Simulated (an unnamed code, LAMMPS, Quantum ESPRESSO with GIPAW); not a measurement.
# 29Si and 27Al NMR of a model of lanthanum aluminosilicate glass, part 3 of 3

LAMMPS, the unnamed code and Quantum ESPRESSO with GIPAW; PBE.

So far. Step 1 (A classical quench): After the quench: divalent ions replaced, three for two, by La3. Step 3 (Electric field gradients): Valence density in the ab plane at fractional z = 0.924, with atoms of Si and La and Al and O within 0.2 Å of it. It is the smooth field of the valence electrons, not physical close to the nuclei.

### 5. Magnetic response

Level of this step: DFT, PBE, plane-wave PAW (pslibrary 1.0.0 recipes), scalar-relativistic, GIPAW shieldings (Quantum ESPRESSO with GIPAW).

A weak, long-wave magnetic field induces currents, and the field that they make at each nucleus is its shielding.

nmr.in

```
&inputgipaw
  job = 'nmr'
  prefix = 'x'
  tmp_dir = './tmp/'
  restart_mode = 'from_scratch'
  verbosity = 'low'
  q_gipaw = 0.01
  spline_ps = .true.
  conv_threshold = 1.0d-12
  use_nmr_macroscopic_shape = .false.
  pawproj(1) = .true.
  pawproj(2) = .true.
  pawproj(3) = .true.
  pawproj(4) = .true.
  pawproj(5) = .true.
/
```

The run is started by

```console
mpirun -np 4 gipaw.x -in nmr.in > nmr.out
```

The log of the run:

```text
[banner, memory and clock lines left out]
[a note of our patched build left out]

     Parallelizing q-star over 1 images

     IMPORTANT: XC functional enforced from input :
     Exchange-correlation= PBE
                           (   1   4   3   4   0   0   0)
     Any further DFT definition will be discarded
     Please, verify this is what you really want

     Check: negative core charge=   -0.000001
[...]
projs nearly linearly dependent: l=0  n1,n2= 1, 2  s=  0.99388550
[...]
projs nearly linearly dependent: l=0  n1,n2= 1, 2  s=  0.99170024
[...]
alpha_pv=     75.7640 eV

     spline_ps is .false., expect some extrapolation errors

     q-space interpolation up to    90.00 Rydberg

     GIPAW job: nmr
     NMR macroscopic correction: no
[...]
Computing the magnetic susceptibility     isolve=0    ethr=  0.1000E-11
     Starting from scratch
     k-point #    1 of     1      pool #  1

     End of magnetic susceptibility calculation

     f-sum rule (1st term):
          -222.9748          0.1257          0.1557
             0.1244       -223.0795          0.1251
             0.1595          0.1294       -223.0282

     f-sum rule (2nd term):
            -3.8735          0.0079         -0.0095
             0.0076         -3.8852         -0.0181
            -0.0105         -0.0178         -3.8744

     f-sum rule (should be  -226.9448):
          -226.8484          0.1336          0.1462
             0.1320       -226.9647          0.1071
             0.1490          0.1116       -226.9026

[... susceptibilities left out ...]
     Contributions to the NMR chemical shifts: -------------------------------

     Macroscopic shape contribution in ppm:                    0.00
             0.0000          0.0000          0.0000
             0.0000          0.0000          0.0000
             0.0000          0.0000          0.0000

     Core contribution in ppm:

     Atom  1  Si  pos: (  0.494916  0.404552  0.063897)  core sigma:         837.79
     Atom  2  Si  pos: (  0.164260  0.918301  0.908983)  core sigma:         837.79
     Atom  3  Si  pos: (  0.865789  0.955294  0.379119)  core sigma:         837.79
     Atom  4  Si  pos: (  0.210167  0.393777  0.548341)  core sigma:         837.79
     Atom  5  Si  pos: (  0.341271  0.037524  0.565406)  core sigma:         837.79
     Atom  6  La  pos: (  0.596761  0.042039  0.016694)  core sigma:        6275.62
     Atom  7  La  pos: (  0.217850  0.719062  0.302300)  core sigma:        6275.62
     Atom  8  La  pos: (  0.674728  0.619982  0.338509)  core sigma:        6275.62
     Atom  9  La  pos: (  0.887864  0.574449 -0.068672)  core sigma:        6275.62
     Atom 10  Al  pos: (  0.531907  0.523473  0.649757)  core sigma:         766.76
     Atom 11  Al  pos: (  0.984617  0.353709  0.216680)  core sigma:         766.76
     Atom 12  Al  pos: (  0.122184  0.316084  0.872099)  core sigma:         766.76
     Atom 13  Al  pos: (  0.668359  0.883800  0.681430)  core sigma:         766.76
     Atom 14  Ca  pos: (  0.613812  0.196888  0.407958)  core sigma:        1265.05
     Atom 15  O   pos: (  0.458739  0.551867  0.177145)  core sigma:         271.07
     Atom 16  O   pos: (  0.343844  0.526747  0.570512)  core sigma:         271.07
     Atom 17  O   pos: (  0.312528  0.921625  1.028802)  core sigma:         271.07
     Atom 18  O   pos: (  0.641971  0.417838  0.516024)  core sigma:         271.07
     Atom 19  O   pos: (  0.067477  0.768560  0.971675)  core sigma:         271.07
[...]
Atom 37  O   pos: (  0.913984  0.178526  0.284346)  core sigma:         271.07

     Bare contribution in ppm:

     Atom  1  Si  pos: (  0.494916  0.404552  0.063897)  bare sigma:         -26.47
[...]
Atom  2  Si  pos: (  0.164260  0.918301  0.908983)  bare sigma:         -26.16
[...]
Atom 13  Al  pos: (  0.668359  0.883800  0.681430)  Total sigma:         483.09
[...]
Al     13    anisotropy:    -36.11    eta:    0.5437
[...]
Atom 14  Ca  pos: (  0.613812  0.196888  0.407958)  Total sigma:        1059.49
[...]
Ca     14    anisotropy:   -109.42    eta:    0.4073
[...]
Atom 15  O   pos: (  0.458739  0.551867  0.177145)  Total sigma:           5.03
[...]
O      15    anisotropy:    172.96    eta:    0.4738
[...]
Atom 16  O   pos: (  0.343844  0.526747  0.570512)  Total sigma:         188.09
[...]
O      16    anisotropy:    -38.49    eta:    0.8221
[...]
Atom 17  O   pos: (  0.312528  0.921625  1.028802)  Total sigma:         -55.37
[...]
O      17    anisotropy:    314.48    eta:    0.3431
[...]
Atom 18  O   pos: (  0.641971  0.417838  0.516024)  Total sigma:         -93.19
[...]
O      18    anisotropy:    280.88    eta:    0.3950
[...]
Atom 19  O   pos: (  0.067477  0.768560  0.971675)  Total sigma:         -23.58
[...]
O      19    anisotropy:    231.82    eta:    0.4978
[...]
Atom 20  O   pos: (  0.516630  0.059895  0.646032)  Total sigma:         141.30
[...]
O      20    anisotropy:    -63.92    eta:    0.6776
[...]
Atom 21  O   pos: (  0.086927  0.399928  0.688682)  Total sigma:         204.18
[...]
O      21    anisotropy:     71.86    eta:    0.2186
[...]
Atom 22  O   pos: (  0.290534  0.219521  0.535549)  Total sigma:         186.51
[...]
O      22    anisotropy:     90.77    eta:    0.3028
[...]
Atom 23  O   pos: (  0.077504  0.121360  0.876058)  Total sigma:         206.94
[...]
O      23    anisotropy:     60.53    eta:    0.6567
[...]
Atom 24  O   pos: (  0.594523  0.275144  0.161306)  Total sigma:         -25.83
[...]
O      24    anisotropy:    205.54    eta:    0.7475
[...]
Atom 25  O   pos: ( -0.006153  0.832709  0.397319)  Total sigma:          39.21
[...]
O      25    anisotropy:    323.80    eta:    0.2577
[...]
Atom 26  O   pos: (  0.036313  0.367965  0.060293)  Total sigma:          84.42
[...]
O      26    anisotropy:    211.36    eta:    0.6255
[...]
Atom 27  O   pos: (  0.567192  0.496073  0.850436)  Total sigma:         147.38
[...]
O      27    anisotropy:     74.56    eta:    0.6610
[...]
Atom 28  O   pos: (  0.716122  0.860082  0.876002)  Total sigma:        -166.61
[...]
O      28    anisotropy:    538.61    eta:    0.4836
[...]
Atom 29  O   pos: (  0.859609  0.516482  0.193851)  Total sigma:        -180.04
[...]
O      29    anisotropy:    398.93    eta:    0.2791
[...]
Atom 30  O   pos: (  0.354647  0.903844  0.444837)  Total sigma:          42.34
[...]
O      30    anisotropy:    278.33    eta:    0.4626
[...]
Atom 31  O   pos: (  0.222794  0.895068  0.728021)  Total sigma:         184.10
[...]
O      31    anisotropy:     70.01    eta:    0.3673
[...]
Atom 32  O   pos: (  0.636293  0.697869  0.612750)  Total sigma:          94.99
[...]
O      32    anisotropy:   -131.61    eta:    0.7942
[...]
Atom 33  O   pos: (  0.132043  0.439541  0.380968)  Total sigma:         158.65
[...]
O      33    anisotropy:     66.75    eta:    0.0254
[...]
Atom 34  O   pos: (  0.797629  0.976914  0.557068)  Total sigma:         169.94
[...]
O      34    anisotropy:     31.01    eta:    0.6069
[...]
Atom 35  O   pos: (  0.315979  0.347817  0.923821)  Total sigma:         191.70
[...]
O      35    anisotropy:     50.57    eta:    0.0554
[...]
Atom 36  O   pos: (  0.702765  0.904473  0.286006)  Total sigma:         -60.08
[...]
O      36    anisotropy:    222.32    eta:    0.6823
[...]
Atom 37  O   pos: (  0.913984  0.178526  0.284346)  Total sigma:         211.03
[...]
O      37    anisotropy:     74.20    eta:    0.4640
[...]
```

This build of gipaw.x prints that it isn't audited and that its numbers are no references by themselves.

The f-sum rule, a check on cutoff and mesh, is missed by at most 0.096 electrons on its diagonal, or 0.003 an atom. Its off-diagonal terms don't vanish on a single k-point.

### 6. NMR parameters atom by atom

A spectrum shows classes of sites and no single atoms, so each atom is labelled by its neighbours.

To turn shieldings into shifts, lines fitted to measured solids are used. 29Si: δ = (307.6 − σ) / 1.246, zero at TMS, fitted to 11 measured sites in Al2Si2O5(OH)4, Al2SiO5, BaSiO3, Li2Si2O5, LiAlSi2O6, Mg3Si4O10(OH)2, Na2Si2O5, SiO2 and SrLi2SiO4 and others, with a scatter of 1.4 ppm (standard error over the points kept); 27Al: δ = (560.1 − σ) / 0.902, zero at aqueous Al3+, fitted to 7 measured sites in Al2O3, Al2PO4(OH)3, Al2SiO5, AlOOH, AlPO4 and Na2Al2B2O7, with a scatter of 4.0 ppm (standard error over the points kept). Those crystals were relaxed in atoms and cell by the unnamed code on the PAW set used for this model (soft_1). The σ that goes into the lines is σ_iso plus the shape term of a spherical sample, 6.0 ppm here. No line is used for 43Ca: fewer than four measured compounds were at hand. The silicon line rests on four-coordinate oxides alone. Of the shifts, some of 27Al (fitted from 12.6 to 70.3 ppm) lie beyond the fitted range, where the error can exceed the scatter.

The shieldings hold no macroscopic shape term. Neighbours count within bond cut-offs, each next neighbour once, also across a shared edge; Qn counts bridges to any network cation, and angles are those at anions between two network cations; modifiers count anions within a fixed reach (Li 2.6, Na and Ca 3.0, Sr 3.2, Ba 3.4, K 3.45 Å to O), and bonds to H stay out of an anion's mean; (×n) marks like atoms. Qn is a tetrahedron with n bridging anions; a number in brackets is a coordination number. C_Q is for 27Al, 17O, 43Ca and 139La.

```tsv
atom	surroundings	further	mean bond (Å)	bridge angle (°)	σ_iso (ppm)	span (ppm)	δ_iso (ppm)	C_Q (MHz)	η_Q
Si1	Q2	next 2 Al	1.652	144	407.1	41.3	-84.7	-	-
Si2	Q2	next 1 Al, 1 Si	1.639	135	416.9	78.0	-92.6	-	-
Si3	Q2	next 2 Al	1.648	154	420.5	87.7	-95.5	-	-
Si4	Q4	next 3 Al, 1 Si	1.646	139	412.7	72.3	-89.2	-	-
Si5	Q3	next 1 Al, 2 Si	1.646	143	423.9	79.5	-98.2	-	-
La6	La[5]	-	2.418	-	3887	898	-	-88.5	1.00
La7	La[7]	-	2.605	-	4136	312	-	41.8	0.66
La8	La[5]	-	2.401	-	3642	353	-	79.6	0.15
La9	La[6]	-	2.519	-	4057	787	-	102.4	0.73
Al10	Al[4]	next 1 Al, 2 Si	1.776	137	486.7	49.4	74.6	7.52	0.61
Al11	Al[4]	next 1 Al, 2 Si	1.769	149	504.8	51.0	54.5	6.88	0.87
Al12	Al[4]	next 1 Al, 3 Si	1.753	138	493.8	24.5	66.8	3.03	0.73
Al13	Al[4]	next 1 Al, 2 Si	1.762	137	483.1	42.7	78.6	6.92	0.83
Ca14	Ca[6]	-	2.482	-	1059	124	-	-5.48	0.06
O15	non-bridging Si-O	near 2 La	1.642	-	5.0	-	-	-3.73	0.45
O16	bridging Al-O-Si	near 1 La	1.708	133	188.1	-	-	-3.95	0.90
O17	non-bridging Si-O	near 2 La	1.654	-	-55.4	-	-	-2.89	0.88
O18	non-bridging Al-O	near 1 Ca, 1 La	1.760	-	-93.2	-	-	-1.55	0.68
O19	non-bridging Si-O	near 2 La	1.639	-	-23.6	-	-	-2.97	0.70
O20	bridging Al-O-Si	near 1 Ca, 1 La	1.745	128	141.3	-	-	-3.53	0.29
O21	bridging Al-O-Si	-	1.698	123	204.2	-	-	-3.89	0.72
O22	bridging Si-O-Si	-	1.664	164	186.5	-	-	-6.46	0.19
O23	bridging Al-O-Si	-	1.667	135	206.9	-	-	-3.91	0.44
O24	non-bridging Si-O	near 1 Ca, 1 La	1.649	-	-25.8	-	-	-2.93	0.34
O25	non-bridging Si-O	near 1 La	1.611	-	39.2	-	-	-3.22	0.46
O26	bridging Al-O-Al	near 1 La	1.749	139	84.4	-	-	-1.83	0.63
O27	bridging Al-O-Si	near 1 La	1.736	134	147.4	-	-	-3.90	0.48
O28	non-bridging Al-O	near 2 La	1.750	-	-166.6	-	-	-1.63	0.69
O29	non-bridging Al-O	near 2 La	1.791	-	-180.0	-	-	-1.66	0.03
O30	non-bridging Si-O	near 1 La	1.611	-	42.3	-	-	-3.23	0.41
O31	bridging Si-O-Si	-	1.646	136	184.1	-	-	-5.67	0.39
O32	bridging Al-O-Al	near 2 La	1.767	143	95.0	-	-	-1.80	0.39
O33	bridging Al-O-Si	near 1 La	1.721	137	158.6	-	-	-3.98	0.59
O34	bridging Al-O-Si	near 1 Ca	1.708	138	169.9	-	-	-4.19	0.31
O35	bridging Al-O-Si	-	1.695	154	191.7	-	-	-4.25	0.54
O36	non-bridging Si-O	near 1 Ca, 2 La	1.687	-	-60.1	-	-	-3.02	0.38
O37	bridging Al-O-Si	near 1 Ca	1.686	170	211.0	-	-	-4.94	0.34
```

Gathered by surroundings (P_Q = |C_Q| (1 + η²/3)^½):

```tsv
nucleus	surroundings	atoms	scale	mean (ppm)	range (ppm)	mean P_Q (MHz)
29Si	Q4	1	δ_iso	-89.2	-	-
29Si	Q2	3	δ_iso	-90.9	-95.5 to -84.7	-
29Si	Q3	1	δ_iso	-98.2	-	-
27Al	Al[4]	4	δ_iso	68.6	54.5 to 78.6	6.66
17O	non-bridging Al-O	3	σ_iso	-146.6	-180.0 to -93.2	1.69
17O	non-bridging Si-O	7	σ_iso	-11.2	-60.1 to 42.3	3.29
17O	bridging Al-O-Al	2	σ_iso	89.7	84.4 to 95.0	1.90
17O	bridging Al-O-Si	9	σ_iso	179.9	141.3 to 211.0	4.25
17O	bridging Si-O-Si	2	σ_iso	185.3	184.1 to 186.5	6.16
43Ca	Ca[6]	1	σ_iso	1059	-	5.48
139La	La[5]	2	σ_iso	3764	3642 to 3887	91.01
139La	La[6]	1	σ_iso	4057	-	111.23
139La	La[7]	1	σ_iso	4136	-	44.74
```

Simulated spectrum: 29Si MAS at 25 kHz, 16.4 T (138.8 MHz), lines broadened by 4 ppm; rigid lattice, with dipolar and J couplings left out.

δ (ppm), intensity and a bar:
```
    -68.2       0.00 
    -69.5       0.00 
    -70.9       0.00 
    -72.2       0.01 
    -73.5       0.01 
    -74.9       0.01 
    -76.2       0.01 
    -77.5       0.02 
    -78.9       0.03 #
    -80.2       0.05 #
    -81.5       0.14 ####
    -82.9       0.37 ###########
    -84.2       0.64 ###################
    -85.0       0.70 #####################
    -85.5       0.67 ####################
    -86.9       0.57 #################
    -88.2       0.68 #####################
    -89.5       0.81 ########################
    -90.9       0.82 #########################
    -92.2       0.90 ###########################
    -93.5       0.95 ############################
    -94.9       0.98 ##############################
    -95.6       1.00 ##############################
    -96.2       0.99 ##############################
    -97.5       0.93 ############################
    -98.9       0.71 #####################
   -100.2       0.37 ###########
   -101.5       0.14 ####
   -102.9       0.05 ##
   -104.2       0.03 #
   -105.5       0.02 #
   -106.9       0.02 
   -108.2       0.01 
   -109.5       0.01 
   -110.9       0.01 
   -112.2       0.01 
   -113.5       0.00 
   -114.7       0.00
```

Well-separated maxima, weaker and overlapping ones left out (ppm: height): -85.0: 0.70, -95.6: 1.00.

Simulated spectrum: 27Al fast MAS, 9.4 T (104.4 MHz), central transition to second order, lines broadened by 6 ppm; rigid lattice, with dipolar and J couplings and satellite transitions left out.

δ (ppm), intensity and a bar:
```
    106.2       0.00 
    101.8       0.00 
     97.5       0.00 
     93.1       0.00 
     88.7       0.01 
     84.3       0.01 
     79.9       0.03 #
     75.6       0.10 ###
     71.2       0.19 ######
     66.8       0.46 ##############
     62.4       0.93 ############################
     60.6       1.00 ##############################
     58.0       0.84 #########################
     53.7       0.52 ################
     49.3       0.48 ##############
     44.9       0.53 ################
     44.2       0.54 ################
     40.5       0.51 ###############
     36.1       0.43 #############
     31.8       0.42 #############
     27.4       0.39 ############
     23.0       0.39 ############
     18.6       0.39 ############
     14.2       0.31 #########
      9.9       0.19 ######
      5.5       0.13 ####
      1.1       0.10 ###
     -3.3       0.08 ##
     -7.6       0.07 ##
    -12.0       0.05 ##
    -16.4       0.03 #
    -20.8       0.01 
    -25.2       0.00 
    -29.5       0.00 
    -33.9       0.00 
    -38.3       0.00 
    -42.7       0.00 
    -46.7       0.00
```

Well-separated maxima, weaker and overlapping ones left out (ppm: height): 60.6: 1.00, 44.2: 0.54.

### 7. Results

| Quantity | Value |
| --- | --- |
| non-bridging anions per network cation | 1.11 |
| 29Si in Q4 | 1 atom, mean δ_iso -89.2 ppm |
| 29Si in Q2 | 3 atoms, mean δ_iso -90.9 ppm |
| 29Si in Q3 | 1 atom, mean δ_iso -98.2 ppm |
| 27Al, Al with 4 neighbours | 4 atoms, mean δ_iso 68.6 ppm, mean P_Q 6.66 MHz |
| 17O, non-bridging Al-O | 3 atoms, mean σ_iso -146.6 ppm, mean P_Q 1.69 MHz |
| 17O, non-bridging Si-O | 7 atoms, mean σ_iso -11.2 ppm, mean P_Q 3.29 MHz |
| 17O, bridging Al-O-Al | 2 atoms, mean σ_iso 89.7 ppm, mean P_Q 1.90 MHz |
| 17O, bridging Al-O-Si | 9 atoms, mean σ_iso 179.9 ppm, mean P_Q 4.25 MHz |
| 17O, bridging Si-O-Si | 2 atoms, mean σ_iso 185.3 ppm, mean P_Q 6.16 MHz |
| 43Ca, Ca with 6 neighbours | 1 atom, mean σ_iso 1059 ppm, mean P_Q 5.48 MHz |
| 139La, La with 5 neighbours | 2 atoms, mean σ_iso 3764 ppm, mean P_Q 91.01 MHz |
| 139La, La with 6 neighbours | 1 atom, mean σ_iso 4057 ppm, mean P_Q 111.23 MHz |
| 139La, La with 7 neighbours | 1 atom, mean σ_iso 4136 ppm, mean P_Q 44.74 MHz |

What this shows: The 37 atoms fall into 13 classes of surroundings; 29Si covers δ_iso -98.2 to -84.7 ppm over Q4, Q2 and Q3. The mean 29Si shift doesn't fall clearly at every step from Q2 to Q4 here (-7.3 and +9.0 ppm per bridge), as the usual order would have it; the next neighbours differ from site to site, which moves the shift too. Non-bridging oxygens have smaller couplings than bridging ones (mean P_Q 2.8 against 4.2 MHz), as their bonds to the modifiers are more ionic. Al-O-Si bridges have a mean P_Q of 4.3 MHz and Si-O-Si bridges 6.2 MHz, the drop that parts them in ¹⁷O MQMAS. Over the 9 sites of class bridging Al-O-Si, σ_iso falls with the mean bond length, by 10 ppm for each 0.01 Å (correlation -0.93). The cell grew by 9.3 % in volume. The shares of structural units belong to this one small cell, cooled at 20 K/ps, and are not those of a real glass; strain and the lack of motion tend to raise C_Q of tetrahedral and modifier sites. The swapped cations sit on sites inherited from the quenched model, so the network has not adjusted to them beyond a local relaxation. Non-bridging oxygen on aluminium is rare in real glasses unless modifiers are in large excess, and a fast quench makes more of it. In tests on four oxide crystals this set-up gave field gradients 4 to 9 % above those of a second PAW code at oxygen, and 6 % below at Al in corundum. Spin-orbit coupling is missing, which matters for the heavy atoms and their light neighbours. Semilocal functionals place the empty d states (for La the 4f) of Ca and La too low, which deshields neighbouring O and F too much. The response used a single k-point, (¼, ¼, ¼). In tests on three oxide cells of about 25 atoms that left errors of 1 to 3.5 ppm on Si and Al, under 1 ppm on B, Li and H and 5 to 12 ppm on O (r.m.s., against a shifted 2×2×2 mesh); other nuclei were not tested. Spans missed by up to 10 ppm on Si and Al and by tens of ppm on O, so none are given for anions.

[Banner, clock, file and message-heading lines were taken out of the pw.x and gipaw.x logs.]

[Logs are printed without paths, hosts, clocks, repeated set-up lines and the standing remarks that a program may print on its own settings, such as how far it seeks lower states.]

[Hosts, paths, dates, database ids (printed as entryN), source tags and the programs' standing remarks are cut or masked in the printed files.]

[Where a shifted k mesh is named, it is that of the shielding runs; field gradients and relaxations by the unnamed code can have run on the unshifted mesh.]

[This study's Quantum ESPRESSO runs used a patched development version (8.0dev).]
